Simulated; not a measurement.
# C on Rh(111): change of the work function, part 3 of 4

How does C on the fcc site change the work function of Rh(111) as the layer fills?

Plane-wave DFT, PBE, built-in PAW.

So far, work function, upper face (eV): step 2 (the clean slab) 5.17; step 3 (37 atoms, coverage 0.111 ML, cell 3x3) 5.36.

**4. The covered slab, k-mesh 6×6×1, coverage 0.25 ML**

System of this step: Rh16C (C/Rh(111)). The cell holds 17 atoms: 16 Rh and 1 C. Cell: a = 5.374 Å, b = 5.374 Å, c = 26.197 Å, α = 90.0°, β = 90.0°, γ = 60.0°. Vacuum lies along c.

Another coverage, to see how the dipoles act on each other as their distance changes.

input.yaml reads:

```yaml
crystal:
  lattice:
    - [5.374011537, -1.0e-10, 0.0]
    - [2.6870057685, 4.6540305112, 0.0]
    - [0.0, 0.0, 26.1971263666]
  atoms:
    - { symbol: Rh, position: [0.0, 0.0, 0.3435491311] }
    - { symbol: Rh, position: [0.1666666667, 0.1666666667, 0.4272961418] }
    - { symbol: Rh, position: [0.3333333333, 0.3333333333, 0.5108990912] }
    - { symbol: Rh, position: [0.0, 0.0, 0.5944854506] }
    - { symbol: Rh, position: [0.0, 0.5, 0.3435491311] }
    - { symbol: Rh, position: [0.1666666667, 0.6666666667, 0.4272961418] }
    - { symbol: Rh, position: [0.3333333333, 0.8333333333, 0.5108990912] }
    - { symbol: Rh, position: [0.0, 0.5, 0.5944854506] }
    - { symbol: Rh, position: [0.5, 0.0, 0.3435491311] }
    - { symbol: Rh, position: [0.6666666667, 0.1666666667, 0.4272961418] }
    - { symbol: Rh, position: [0.8333333333, 0.3333333333, 0.5108990912] }
    - { symbol: Rh, position: [0.5, 0.0, 0.5944854506] }
    - { symbol: Rh, position: [0.5, 0.5, 0.3435491311] }
    - { symbol: Rh, position: [0.6666666667, 0.6666666667, 0.4272961418] }
    - { symbol: Rh, position: [0.8333333333, 0.8333333333, 0.5108990912] }
    - { symbol: Rh, position: [0.5, 0.5, 0.5944854506] }
    - { symbol: C, position: [0.1666666667, 0.1666666667, 0.6564508689] }
kpoints:
  mp_grid: { grid: [6, 6, 1] }
hamiltonian:
  xc: pbe
scf:
  occupations: { method: fermi_dirac, width: 0.1 }
  convergence: { dr2_threshold: 1.0e-08 }
efield:
  axis: 3
  dipole_correction: true
  ramp_position: 0.97
  ramp_width: 0.06
relax:
  f_tol: 0.02
  max_steps: 60
  constraints: [{ sites: [0, 1, 4, 5, 8, 9, 12, 13] }]
output:
  dos: { projected: true, e_range: [-8, 4] }
  write_potential: true
  write_density: true
  volumetric_format: npy
  elf: true
```

Run with:

```
$ dft run input.yaml --threads 4 --pin off --max-ram 16384MiB --backend cpu --events-out ev --progress --plain --runs-dir out
```

Numbers of over 12 decimals in the logs are rounded to 6 here.

Output:

```text
[...]
Crystal: 17 atoms, lattice volume = 655.211 Å³
Basis set: ecut = 420 eV, 12765 PW (Γ), exchange–correlation on 72×72×360 points (8 copies of the dense FFT grid, shifted against one another)
Bands: 166, of which v1, the nominal top of the filled ones, is band 138 counted from 1 (137 counted from 0)
Symmetry: 6 space group operations
[...]
k-points: 7 of 36 (time reversal used)
[...]
SCF iter   1: F=—  HF=-102688.683545 eV  |F-HF|=—  |Δ(HF+E_count)|=         —  Δρ=5.28e-3  dr2=2.90e-1  ethr=1.77e-3  p=-0.139 e·Å  D=-3.84e-2 V/Å  ΔV_dip=1.01 eV  dr2_dipole=3.26e-3  V_vac-E_F(+/−)=6.00/5.00 eV  ⟨swp⟩=8.0  Hψ=4990  notcnv=0  defer=24
[...]
SCF iter  10: F=-102688.671191 eV  HF=-102688.671191 eV  |F-HF|=2.32e-8  |Δ(HF+E_count)|=   4.77e-8  Δρ=6.02e-7  dr2=4.40e-9  ethr=3.62e-12  p=-0.133 e·Å  D=-3.67e-2 V/Å  ΔV_dip=0.96 eV  dr2_dipole=9.26e-11  V_vac-E_F(+/−)=6.09/5.13 eV  ⟨swp⟩=15.7  Hψ=8495  notcnv=0
SCF 1 converged in 10 iterations: F = -102688.671191 eV  dr2 = 4.40e-9
[...]
relax step   1: F+E_penalty+E_count = -102688.67119130 eV  Δ(F+E_penalty+E_count) = +0.000e0 eV  max|allowed force component| = 4.352e0 eV/Å  Δτ_max = 0.0000 Å  (10 SCF iters, accepted)
[...]
SCF iter   1: F=—  HF=-102689.860459 eV  |F-HF|=—  |Δ(HF+E_count)|=         —  Δρ=9.12e-3  dr2=1.64e0  ethr=5.21e-4  p=-0.133 e·Å  D=-3.67e-2 V/Å  ΔV_dip=0.96 eV  dr2_dipole=4.65e-1  V_vac-E_F(+/−)=6.11/5.14 eV  ⟨swp⟩=1.0  Hψ=3702  notcnv=0  defer=31
[...]
eigensolver tolerance schedule calibrated: the retry pair's looser diagonalisation under-reported the residual by θ = 0.12 (0.16/decade); ethr = c·dr2/N_el runs at the constant in force after the calibration composes with the one it found (an armed cap, an earlier calibration), c = 4.0e-2
[...]
SCF iter   2: F=—  HF=-102689.797079 eV  |F-HF|=—  |Δ(HF+E_count)|=   6.34e-2  Δρ=5.24e-3  dr2=2.60e-1  ethr=2.39e-4  p=-0.116 e·Å  D=-3.20e-2 V/Å  ΔV_dip=0.84 eV  dr2_dipole=6.35e-5  V_vac-E_F(+/−)=5.96/5.13 eV  ⟨swp⟩=3.0  Hψ=2206  notcnv=0  defer=31
[...]
SCF iter  11: F=-102689.755168 eV  HF=-102689.755168 eV  |F-HF|=2.62e-8  |Δ(HF+E_count)|=   6.03e-8  Δρ=6.54e-7  dr2=4.30e-9  ethr=1.46e-12  p=-0.111 e·Å  D=-3.06e-2 V/Å  ΔV_dip=0.80 eV  dr2_dipole=1.03e-10  V_vac-E_F(+/−)=5.93/5.13 eV  ⟨swp⟩=15.3  Hψ=8254  notcnv=0
SCF 2 converged in 11 iterations: F = -102689.755168 eV  dr2 = 4.30e-9
[...]
relax step   2: F+E_penalty+E_count = -102689.75516794 eV  Δ(F+E_penalty+E_count) = -1.084e0 eV  max|allowed force component| = 2.979e0 eV/Å  Δτ_max = 0.1949 Å  (11 SCF iters, accepted)
[...]
SCF iter  11: F=-102690.192899 eV  HF=-102690.192899 eV  |F-HF|=3.49e-8  |Δ(HF+E_count)|=   9.28e-8  Δρ=6.78e-7  dr2=4.95e-9  ethr=1.73e-12  p=-0.079 e·Å  D=-2.18e-2 V/Å  ΔV_dip=0.57 eV  dr2_dipole=3.82e-12  V_vac-E_F(+/−)=5.71/5.14 eV  ⟨swp⟩=15.9  Hψ=8665  notcnv=0
SCF 3 converged in 11 iterations: F = -102690.192899 eV  dr2 = 4.95e-9
[...]
relax step   3: F+E_penalty+E_count = -102690.19289896 eV  Δ(F+E_penalty+E_count) = -4.377e-1 eV  max|allowed force component| = 8.289e-1 eV/Å  Δτ_max = 0.2000 Å  (11 SCF iters, accepted)
[...]
relax step   4: F+E_penalty+E_count = -102690.25583743 eV  Δ(F+E_penalty+E_count) = -6.294e-2 eV  max|allowed force component| = 1.813e-1 eV/Å  Δτ_max = 0.0626 Å  (9 SCF iters, accepted)
[...]
relax step   5: F+E_penalty+E_count = -102690.25772389 eV  Δ(F+E_penalty+E_count) = -1.886e-3 eV  max|allowed force component| = 3.309e-2 eV/Å  Δτ_max = 0.0189 Å  (9 SCF iters, accepted)
SCF iter   1: F=—  HF=-102690.257182 eV  |F-HF|=—  |Δ(HF+E_count)|=         —  Δρ=2.09e-4  dr2=5.90e-4  ethr=2.58e-6  p=-0.068 e·Å  D=-1.87e-2 V/Å  ΔV_dip=0.49 eV  dr2_dipole=1.15e-4  V_vac-E_F(+/−)=5.64/5.15 eV  ⟨swp⟩=2.0  Hψ=1897  notcnv=0
[...]
SCF iter   7: F=-102690.257813 eV  HF=-102690.257813 eV  |F-HF|=4.45e-8  |Δ(HF+E_count)|=   1.01e-7  Δρ=6.80e-7  dr2=3.47e-9  ethr=3.62e-12  p=-0.068 e·Å  D=-1.88e-2 V/Å  ΔV_dip=0.49 eV  dr2_dipole=1.92e-11  V_vac-E_F(+/−)=5.64/5.15 eV  ⟨swp⟩=10.9  Hψ=9230  notcnv=0
SCF 6 converged in 7 iterations: F = -102690.257813 eV  dr2 = 3.47e-9
relax step   6: F+E_penalty+E_count = -102690.25781262 eV  Δ(F+E_penalty+E_count) = -8.873e-5 eV  max|allowed force component| = 4.418e-3 eV/Å  Δτ_max = 0.0033 Å  (7 SCF iters, accepted)
[...]
SCF converged after 7 iterations
Free energy (F): -102690.257813 eV
[...]
Internal energy: -102689.373412 eV  (E = F + TS)
E sigma→0 (E₀):  -102689.815612 eV
Entropy (-TS):   -0.884401 eV (-52.024 meV/atom)
Fermi energy:    4.090334 eV
Dipole field:    D = -0.018795 V/Å  (p = -0.068056 e·Å, saw-weighted, corrected)
Work function:   Φ+ = 5.6389 eV   Φ− = 5.1465 eV
[...]
--- Forces (eV/Å), atoms counted from 1 ---
  atom   1  Rh    -0.02643930    -0.01526474     0.05183006
  atom   2  Rh     0.00000000    -0.00000000     0.04159463
  atom   3  Rh     0.00089527     0.00051688     0.00325012
  atom   4  Rh    -0.00133903    -0.00077309    -0.00247305
  atom   5  Rh     0.00000000     0.03052947     0.05183006
  atom   6  Rh    -0.02461933     0.01421398    -0.10371027
  atom   7  Rh    -0.00000000    -0.00103377     0.00325012
  atom   8  Rh     0.00000000     0.00154618    -0.00247305
  atom   9  Rh     0.02643930    -0.01526474     0.05183006
  atom  10  Rh    -0.00000000    -0.02842796    -0.10371027
  atom  11  Rh    -0.00089527     0.00051688     0.00325012
  atom  12  Rh     0.00133903    -0.00077309    -0.00247305
  atom  13  Rh     0.00000000     0.00000000     0.10511344
  atom  14  Rh     0.02461933     0.01421398    -0.10371027
  atom  15  Rh     0.00000000     0.00000000     0.00349205
  atom  16  Rh     0.00000000     0.00000000    -0.00134230
  atom  17  C      0.00000000     0.00000000     0.00441840
  max |Σ_I F_I| component: 3.32e-5 eV/Å
--- Band table (eV; the first three rows and the last of 7) ---
  k-point 0: bands = [... 134 lower, 4.4870, 4.4870, 4.6977, 4.7035, 4.7239, 4.7239, 4.8365, 4.8861, ... 24 higher]
  k-point 1: bands = [... 134 lower, 4.2540, 4.2983, 4.3884, 4.4142, 4.4490, 4.4876, 4.4918, 4.6417, ... 24 higher]
  k-point 2: bands = [... 134 lower, 3.7008, 3.7975, 3.8376, 3.9722, 4.0106, 4.0627, 4.1200, 4.2135, ... 24 higher]
  k-point 6: bands = [... 134 lower, 3.7021, 3.7045, 3.8919, 3.9200, 4.0921, 4.1188, 4.1615, 4.1774, ... 24 higher]
--- Relaxed structure (6 steps of the walk, 6 accepted, 0 SCFs on fresh bases) ---
  F+E_penalty+E_count = -102690.25781262 eV   max|allowed force component| = 4.418e-3 eV/Å
  atoms:
[...]
- { symbol: Rh, position: [0.166667, 0.166667, 0.427296] }
    - { symbol: Rh, position: [0.333658, 0.333658, 0.510829] }
    - { symbol: Rh, position: [-0.00490373, -0.00490373, 0.599313] }
    - { symbol: Rh, position: [0.0, 0.500000, 0.343549] }
    - { symbol: Rh, position: [0.166667, 0.666667, 0.427296] }
    - { symbol: Rh, position: [0.333658, 0.832684, 0.510829] }
    - { symbol: Rh, position: [-0.00490373, 0.509807, 0.599313] }
    - { symbol: Rh, position: [0.500000, -1.7959490104895715e-17, 0.343549] }
    - { symbol: Rh, position: [0.666667, 0.166667, 0.427296] }
    - { symbol: Rh, position: [0.832684, 0.333658, 0.510829] }
    - { symbol: Rh, position: [0.509807, -0.00490373, 0.599313] }
    - { symbol: Rh, position: [0.500000, 0.500000, 0.343549] }
    - { symbol: Rh, position: [0.666667, 0.666667, 0.427296] }
    - { symbol: Rh, position: [0.833333, 0.833333, 0.510801] }
    - { symbol: Rh, position: [0.500000, 0.500000, 0.593331] }
    - { symbol: C, position: [0.166667, 0.166667, 0.638286] }
```

It took 2.3 min on 4 threads of Arm Neoverse V1, shared host; peak memory 2.6 GiB.

The steps of the relaxation:

```
step  energy less that of the first step (eV)  largest force component (eV/Å)
   1                                   0.0000                          4.3519
   2                                  -1.0840                          2.9793
   3                                  -1.5217                          0.8289
   4                                  -1.5846                          0.1813
   5                                  -1.5865                          0.0331
   6                                  -1.5866                          0.0044
```

The run keeps the 6 symmetry operations that it works with, so distortions that break them were not tested.

The atoms that moved most (Å):

```
atom      dx      dy      dz  length
 C17   0.000   0.000  -0.476   0.476
 Rh4  -0.040  -0.023   0.126   0.134
 Rh8   0.000   0.046   0.126   0.134
Rh12   0.040  -0.023   0.126   0.134
Rh16   0.000   0.000  -0.030   0.030
```

Final coordinates:

```
Rh C
1.0
     5.37401    0.00000    0.00000
     2.68701    4.65403    0.00000
     0.00000    0.00000   26.19713
Rh C
16 1
Direct
  0.00000 0.00000 0.34355
  0.16667 0.16667 0.42730
  0.33366 0.33366 0.51083
  0.99510 0.99510 0.59931
  0.00000 0.50000 0.34355
  0.16667 0.66667 0.42730
  0.33366 0.83268 0.51083
  0.99510 0.50981 0.59931
  0.50000 0.00000 0.34355
  0.66667 0.16667 0.42730
  0.83268 0.33366 0.51083
  0.50981 0.99510 0.59931
  0.50000 0.50000 0.34355
  0.66667 0.66667 0.42730
  0.83333 0.83333 0.51080
  0.50000 0.50000 0.59333
  0.16667 0.16667 0.63829
```

This step gave:

```yaml
energy_at_zero_smearing: -102689.8156 eV
work_function_upper_face: 5.639 eV
work_function_lower_face: 5.147 eV
dipole_along_the_normal: -0.06806 e·Å
step_between_the_vacuum_levels: 0.4924 eV
```

The density of states has structure finer than the step of the table below, so its rows give means over 0.25 eV, whole bins alone (the curve runs from -8 to 1.98 eV). Peaks (eV: height): -5.050: 43.7, -3.430: 67.2, -2.710: 58.2, -2.590: 39.8, -2.380: 40.2, -2.260: 41.3, -1.530: 42.8.

Table of density of states by energy, zero at the Fermi level; means over each step:

```
energy (eV)  density of states (states/eV a cell)
      -7.50                                     0
      -7.25                                 0.653
      -7.00                                 0.897
      -6.75                                  1.05
      -6.50                                  1.21
      -6.25                                  1.58
      -6.00                                  5.49
      -5.75                                  11.2
      -5.50                                  21.6
      -5.25                                  26.2
      -5.00                                  31.3
      -4.75                                  23.9
      -4.50                                  18.7
      -4.25                                  18.5
      -4.00                                  24.8
      -3.75                                  17.6
      -3.50                                  26.1
      -3.25                                  19.6
      -3.00                                  29.6
      -2.75                                  33.6
      -2.50                                  32.8
      -2.25                                  28.1
      -2.00                                  26.5
      -1.75                                  21.0
      -1.50                                  26.0
      -1.25                                  23.6
      -1.00                                  26.9
      -0.75                                  27.2
      -0.50                                  26.7
      -0.25                                  20.2
       0.00                                  28.2
       0.25                                  30.4
       0.50                                  27.7
       0.75                                  13.4
       1.00                                  7.42
       1.25                                  2.05
       1.50                                  10.4
       1.75                                  5.35
```

Projected DOS per atom over height of the atomic layer and energy from the Fermi level. Layers: Rh4 Rh4 Rh4 Rh4 C from below.

Values in states/eV, 22 rows by 5 columns, each cell a mean:
```
0.31 0.28 0.21 0.31 0.76
0.25 0.24 0.32 0.38 0.49
0.80 0.64 0.72 0.58 0.42
1.80 2.11 1.87 1.20 0.32
1.82 1.47 1.52 1.51 0.36
1.80 1.37 1.28 1.83 0.29
2.11 1.16 1.56 1.74 0.46
1.63 1.21 1.47 1.51 0.27
1.91 1.03 1.01 1.72 0.39
2.38 1.59 1.57 1.50 0.28
1.95 1.99 1.97 1.89 0.28
1.29 1.59 1.55 1.41 0.35
0.91 1.14 1.24 1.06 0.35
1.47 1.14 1.53 1.57 0.72
1.30 1.47 1.24 1.26 0.83
1.15 2.38 2.01 1.30 1.03
0.54 1.88 1.53 0.83 0.69
0.12 0.47 0.51 0.48 0.50
0.03 0.13 0.12 0.04 0.04
0.03 0.11 0.09 0.02 0.01
0.01 0.05 0.04 0.01 0.00
0.00 0.00 0.00 0.00 0.00
```
Columns: height of the atomic layer (Å) from 9 to 16.7 (not evenly spaced); rows upwards: energy from the Fermi level (eV) from -7.96 to 1.95.

Electrostatic potential energy in the ca plane at fractional y = 0.167, with atoms of Rh and C within 0.2 Å of it. With pseudopotentials it is smooth inside the atoms' cores, unlike the true potential.

Values in eV, 8 rows by 16 columns, each cell a mean:
```
-15  -8   3   2  -3 -20   2 -19   1   9  10  10  10  10  10  10
 -1   0 -17 -25   1  -5   5  -4   5   9  10  10  10  10  10  10
  6   4 -39 -49   2   5   7   4   7   9  10  10  10  10  10  10
 -2   0 -19 -27   1  -3   5  -5   5   9  10  10  10  10  10  10
-15  -8   3   2  -3 -20   2 -19   1   9  10  10  10  10  10  10
 -1   0 -17 -25   1  -4   5  -3 -12   5  10  10  10  10  10  10
  6   4 -39 -49   3   5   7   2 -49  -3  10  10  10  10  10  10
 -1   0 -19 -27   2  -2   5  -3 -14   5  10  10  10  10  10  10
```
Columns run along c (16.0 Å, from fractional 0.31 to 0.92 of the cell; values clipped at the 3rd and 97th percentile), rows up along a (5.4 Å). Atoms in or near the plane, at fractional coordinates: Rh at (0.43, 0.17), Rh at (0.43, 0.67), C at (0.64, 0.17).

ELF in the ca plane at fractional y = 0.167, with atoms of Rh and C within 0.2 Å of it. It is the smooth field of the valence electrons, not physical close to the nuclei.

Ten even steps from '0' (0.00) to '9' (0.83), each cell a mean:
```
34543222222224542223443344320000000000000000
24542222322234542223443222100000000000000000
23322235653223332222332211000000000000000000
33223258985232222222333221000000000000000000
33333268986233322222333221000000000000000000
33223247874232222222332221000000000000000000
23332224543223332223333211000000000000000000
34542222322234542233443222100000000000000000
34542222332224542223443455421000000000000000
23322235653323332222236899752000000000000000
33223258985232222222357689973100000000000000
33333268986233322212366259974100000000000000
33223248885232222222257789963100000000000000
23332224543323332222335798742000000000000000
```
Columns run along c (16.0 Å, from fractional 0.31 to 0.92 of the cell), rows up along a (5.4 Å). Atoms in or near the plane, at fractional coordinates: Rh at (0.43, 0.17), Rh at (0.43, 0.67), C at (0.64, 0.17).

Valence density in the ca plane at fractional y = 0.167, with atoms of Rh and C within 0.2 Å of it. It is the smooth field of the valence electrons, not physical close to the nuclei.

Ten steps, logarithmic in the rise over the least value, from '0' (0 e/Å³) to '9' (13 e/Å³), each cell a mean:
```
35653222322235553224554221000000000000000000
35543223332235553224553210000000000000000000
23432235664223432223432100000000000000000000
12222368986322222122222100000000000000000000
12222369996322221112221100000000000000000000
22322358885322222122332100000000000000000000
24443235653233432223443110000000000000000000
35553222332235553234554210000000000000000000
35543223332235553224554321000000000000000000
23432245664223432223344432100000000000000000
12222368986322222112235553100000000000000000
12222369996322221112235554200000000000000000
22322358885322222112335543100000000000000000
24443235653223432223444432100000000000000000
```
Columns run along c (16.0 Å, from fractional 0.31 to 0.92 of the cell), rows up along a (5.4 Å). Atoms in or near the plane, at fractional coordinates: Rh at (0.43, 0.17), Rh at (0.43, 0.67), C at (0.64, 0.17).

The relaxation took 6 steps and lowered the energy by 1.6 eV; the largest force on the free atoms ends at 0.0044 eV/Å.

By hand: a sheet of dipoles makes a step −p/(ε₀A) in the electron's potential. With e/ε₀ = 180.95 V·Å, p = -0.06806 e·Å and A = 25.01 Å², that is −180.95 × (-0.06806) / 25.01 = +0.492 eV, and the two vacuum levels of the run differ by +0.492 eV.

The covered face has 5.64 eV, +0.47 eV against the clean one; the bare back face has moved by -0.02 eV, a measure of how thin the slab is.

**5. Adsorbate added, k-mesh 6×6×1, coverage 0.5 ML**

System of this step: Rh8C (C/Rh(111)). The cell holds 18 atoms: 16 Rh and 2 C. Cell: a = 5.374 Å, b = 5.374 Å, c = 26.197 Å, α = 90.0°, β = 90.0°, γ = 60.0°. Vacuum lies along c.

Another coverage, to see how the dipoles act on each other as their distance changes.

Changes to input.yaml since step 4:

```diff
@@ -23,2 +23,3 @@
     - { symbol: C, position: [0.1666666667, 0.1666666667, 0.6564508689] }
+    - { symbol: C, position: [0.6666666667, 0.1666666667, 0.6564508689] }
 kpoints:
```

Output:

```text
[...]
Crystal: 18 atoms, lattice volume = 655.211 Å³
Basis set: ecut = 420 eV, 12765 PW (Γ), exchange–correlation on 72×72×360 points (8 copies of the dense FFT grid, shifted against one another)
Bands: 168, of which v1, the nominal top of the filled ones, is band 140 counted from 1 (139 counted from 0)
Symmetry: 4 space group operations
[...]
- { symbol: Rh, position: [0.5, 0.500000, 0.3435491311] }
    - { symbol: Rh, position: [0.666667, 0.6666666667, 0.4272961418] }
    - { symbol: Rh, position: [0.832347, 0.835305, 0.512072] }
    - { symbol: Rh, position: [0.525534, 0.448932, 0.596788] }
    - { symbol: C, position: [0.173836, 0.152328, 0.642831] }
    - { symbol: C, position: [0.673836, 0.152328, 0.642831] }
[key lines of the parts left out:]
SCF converged after 6 iterations
Free energy (F): -102939.571534 eV
Fermi energy:    4.200222 eV
Dipole field:    D = -0.027500 V/Å  (p = -0.099577 e·Å, saw-weighted, corrected)
Work function:   Φ+ = 5.8339 eV   Φ− = 5.1135 eV
```

Run time: 5.6 min. Hardware: 4 threads; peak memory 3 GiB; 22 min of CPU time.

(Continued in part 4 of 4.)

[Logs are printed without paths, hosts, clocks, repeated set-up lines and the standing remarks that a program may print on its own settings, such as how far it seeks lower states.]

[Hosts, paths, dates, database ids (printed as entryN), source tags and the programs' standing remarks are cut or masked in the printed files.]

[Maps of the electrostatic potential energy from the program leave out the sawtooth potential of an applied field or a dipole correction, so their vacuum need not be flat; planar profiles and work functions include it.]
